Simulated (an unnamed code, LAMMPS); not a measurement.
# Settings and their price: liquid Fe84P16 (at. %) at 1800 K (62 atoms)

Density of this cell: 6.03 g/cm³. The cell holds 62 atoms: 52 Fe and 10 P. Cell: a = 9.601 Å, b = 9.601 Å, c = 9.601 Å, α = 90.0°, β = 90.0°, γ = 90.0°. 62 atoms (52 Fe, 10 P) placed at random at 6.11 g/cm³, melted at 2200 K for 10 ps at fixed volume with the EAM Fe-P potential (Ackland et al., J. Phys.: Condens. Matter 16, S2629 (2004)). Snapshot at the end of a hold of 10 ps at 1800 K and zero pressure.

Geometry: as built.

Reference run: Kohn-Sham DFT, PBE, PAW (set soft_2), plane waves (unnamed code), cutoff 420 eV, k-mesh 2×2×2, cold smearing of 0.15 eV, spin polarised, started with 52 parallel moments, ending at 119.3 μB in the cell.

| Item | Value |
| --- | --- |
| r.m.s. force component | 0.9996 eV/Å |
| pressure | -4.699 GPa |
| spacing of highest filled and lowest empty level | 0.006 eV |
| SCF cycles | 49 |
| time | 21 min on 8 threads of Arm Neoverse N1, shared host |

**Question.** The same geometry is run again with each of these changes. How far do the results move, and how long does each run take?
- support functions low
- functional revPBE
- Γ point alone
- accuracy high

Differences are against the plane-wave reference (Kohn-Sham DFT, PBE, PAW (set soft_2), plane waves), whose r.m.s. force component is 1.000 eV/Å. Energies are set beside the reference only for runs with its functional, potentials and electron count. Times are for 8 threads of Arm Neoverse N1, shared host. The reference's time includes Bader charges, the DOS, ELF and grids, which some other runs skip.

| run | Δ force, r.m.s. (meV/Å) | share of r.m.s. force (%) | Δ energy (meV/atom) | Δ pressure (GPa) | cycles | time | host memory (GiB) | moment (μB) |
| --- | --- | --- | --- | --- | --- | --- | --- | --- |
| reference | - | - | - | - | 49 | 21 min | 10 | 119.3 |
| support functions low | 1.41 | 0.141 | -3.26 | 0.0195 | 39 | 16 min | 3.5 | 119.4 |
| functional revPBE | 66.8 | 6.68 | - | 3.46 | 47 | 17 min | 10 | 121.7 |
| Γ point alone | 88.9 | 8.89 | 0.868 | -0.0542 | 52 | 2.1 min | 2.9 | 119.1 |
| accuracy high | 0.012 | 0.0012 | 0 | 1.0e-4 | 60 | 21 min | 10 | 119.3 |

The change to functional revPBE moves the forces by 67 meV/Å r.m.s. (6.7 %). Among numerical settings the force difference runs from 0.012 meV/Å (accuracy high) to 89 meV/Å (Γ point alone). Differences between support functions and plane waves include what basis error the plane-wave run still has. In the spin-polarised runs the search for a state of lower energy was switched off. The run was spin polarised, started with 52 parallel moments, ending at 119.3 μB in the cell; that starting order needn't be the real material's, and it bears on forces, charges and levels.

[Hosts, paths, dates, database ids (printed as entryN), source tags and the programs' standing remarks are cut or masked in the printed files.]
